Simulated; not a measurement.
The system is free-standing triangular Co monolayer, spacing 2.8 A.

The cell holds 1 atom: 1 Co. Cell: a = 2.688 Å, b = 2.688 Å, c = 14.000 Å, α = 90.0°, β = 90.0°, γ = 120.0°. model lattice. Vacuum lies along c.

```
Co
1.0
     2.68800    0.00000    0.00000
    -1.34400    2.32788    0.00000
     0.00000    0.00000   14.00000
Co
1
Direct
  0.00000 0.00000 0.50000
```

Method: LDA; plane-wave spin-polarised DFT, collinear, PAW, exchange couplings from one run's states; PAW set soft_1. Settings: cutoff 420 eV, 16×16×1 k-mesh, Fermi-Dirac occupations, smearing width 0.1 eV, search for lower states off, 26×26×1 mesh for the sums, bands up to c18, strain -0.04, strain kind isotropic, PAW set soft 1, starting moments 2.1 μB. The run is spin-polarised. Functional: LDA. Couplings at constrained moments. The program's own search for lower states was off in the run that this rests on.

Adiabatic magnons with no anisotropy gap and no damping.

What does the calculation give for the magnon branches?

Without anisotropy a common turn of all spins costs nothing, so the lowest branch starts at zero at Γ. It rises as q², as in a ferromagnet. The highest branch reaches 454 meV on this path, at K. No branch goes negative on this path.

Magnon branches along the path, in meV:

```csv
point,branch 1
Γ,0.0
0.45 of the way,170.9
M,387.6
0.55 of the way,414.8
K,453.6
0.55 of the way,231.8
Γ,0.0
```

The magnon branches as a text plot (rows in meV):

```
  444.1 |                              ******
  425.2 |                           ***      **
  406.4 |                        ***           **
  387.4 |                  ******
  368.6 |                **
  349.7 |                                        **
  330.8 |              **
  311.9 |
  293.0 |            **                            **
  274.1 |
  255.2 |
  236.3 |          **                                **
  217.4 |
  198.5 |
  179.6 |        **
  160.7 |                                              **
  141.8 |
  122.8 |       *
  104.0 |                                                ***
   85.1 |
   66.2 |     **
   47.3 |                                                   **
   28.4 |   **
    9.4 |***                                                  ***
         Γ                   M           K                      Γ
```

Cost of the run (SCF, exchange couplings and bands, LDA, spin-polarised, Co, 1 atom, k-mesh 16×16×1, cutoff 420 eV): 42 s of wall time on 4 threads of Arm Neoverse V1, shared host.

[Logs and program files are shortened in this print: banners, set-up blocks, solver, clock and traceback lines can be left out without a mark of their own.]

[Logs are printed without paths, hosts, clocks, repeated set-up lines and the standing remarks that a program may print on its own settings, such as how far it seeks lower states.]

[Hosts, paths, dates, database ids (printed as entryN), source tags and the programs' standing remarks are cut or masked in the printed files.]

[Where a cell is said to come from a database of computed structures, the database is the Materials Project.]
